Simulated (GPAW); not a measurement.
Planning a run of GPAW 26.7.0 on BiSb (puckered monolayer). The input:

```python
import json
import numpy as np
from gpaw.mpi import world
from gpaw import GPAW

calc = GPAW('gs.gpw').fixed_density(kpts={'size': (4, 4, 1), 'gamma': True},
    nbands=134,
    convergence={'bands': 115},
    txt='nscf.txt')
calc.write('full.gpw', mode='all')
res = {}
kpts = calc.get_ibz_k_points()
res['kpts'] = kpts
res['eigenvalues'] = [calc.get_eigenvalues(kpt=k) for k in range(len(kpts))]
res['n_electrons'] = calc.get_number_of_electrons()

if world.rank == 0:
    with open('result.json', 'w') as f:
        json.dump(res, f, default=lambda x: x.tolist())
```

```sh
mpirun -n 8 gpaw python run.py
```

The stored states that it reads are on a 4×4×1 mesh. The cell holds 4 atoms: 2 Sb and 2 Bi. Cell: a = 4.710 Å, b = 4.397 Å, c = 13.700 Å, α = 90.0°, β = 90.0°, γ = 90.0°. Vacuum lies along c.

Question: How long will it take on 8 MPI ranks of Arm Neoverse V2, shared host, and how much memory?

It took 37 s; on shared hardware allow 18 s to 74 s. Peak host memory was 1.6 GiB.

[Paths, hosts, dates, memory and timing lines, banners, echoed tables and standing remarks are left out of the program output.]

[Logs are printed without paths, hosts, clocks, repeated set-up lines and the standing remarks that a program may print on its own settings, such as how far it seeks lower states.]

[Runs of the session that timed out or met a known fault of the program may be left out.]

[Hosts, paths, dates, database ids (printed as entryN), source tags and the programs' standing remarks are cut or masked in the printed files.]
